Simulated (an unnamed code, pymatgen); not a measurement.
# Powder indexing, worked

Radiation: neutrons of λ = 2.0775 Å. One phase. It contains W and Ge. Its calculated density is 16.43 g/cm³.

Simulated with pymatgen: kinematic powder neutron diffraction, constant wavelength, bound coherent scattering lengths of natural elements, Lorentz factor 1/(sin² θ cos θ), nuclear scattering alone; no thermal factor. Listed are lines of intensity 0.5 or more between 10° and 80°.

2θ in degrees (relative intensity): 24.832 (1.0), 35.995 (5.5), 43.728 (2.3), 50.937 (20), 52.691 (26), 57.880 (100), 69.341 (1.1), 70.808 (2.2), 75.266 (2.2), 76.333 (23)

Find the lattice, the cell and the symmetry.

A cell with hexagonal axes accounts for every line: 1/d² = 4(h² + hk + k²)/(3a²) + l²/c². Least squares over the listed lines gives 4/(3a²) = 0.042844 and 1/c² = 0.045632 Å⁻².

```
2θ (°)  1/d² obs  hkl  1/d² calc
24.832   0.04284  100    0.04284
35.995   0.08848  101    0.08848
43.728   0.12853  110    0.12853
50.937   0.17137  200    0.17137
52.691   0.18252  002    0.18253
57.880   0.21701  201    0.21701
69.341   0.29990  210    0.29991
70.808   0.31106  112    0.31106
75.266   0.34554  211    0.34554
76.333   0.35390  202    0.35390
```

Cell: a = 5.5786 Å, c = 4.6813 Å; volume 126.2 Å³.

In the true structure no condition holds for general hkl: the lattice is primitive. Further conditions: hhl: l=2n (conditions on zones mark glide planes, those on rows screw axes). Absences alone leave P31c, P-31c, P6_3mc, P-62c and P6_3/mmc; intensities must choose among them.

The cell's mass is ρV/1.6605 = 1248 u, which 2 × GeW3 (624.16 u each) matches.

The structure behind the pattern is GeW3 in P6_3/mmc (no. 194):

```
site  atom       x       y    z
  6h     W  0.1633  0.3267  1/4
  2d    Ge     2/3     1/3  1/4
```

The structure is made up (other elements in a known structure type) and was relaxed with DFT (PBE) in that symmetry; it need not be stable.

Measured cost of the runs behind these results (GeW3), all on 4 threads of AMD EPYC 7B13 (Zen 3), shared host:

| program | run | level | atoms | k-mesh | cutoff | wall time |
| --- | --- | --- | --- | --- | --- | --- |
| pymatgen | neutron powder pattern | – | – | – | – | 1.4 s |
| unnamed code | cell relaxation | PBE | 8 | 5×5×6 | 420 eV | 14 s |

[Logs are printed without paths, hosts, clocks, repeated set-up lines and the standing remarks that a program may print on its own settings, such as how far it seeks lower states.]

[A formula made up here can match a known compound.]
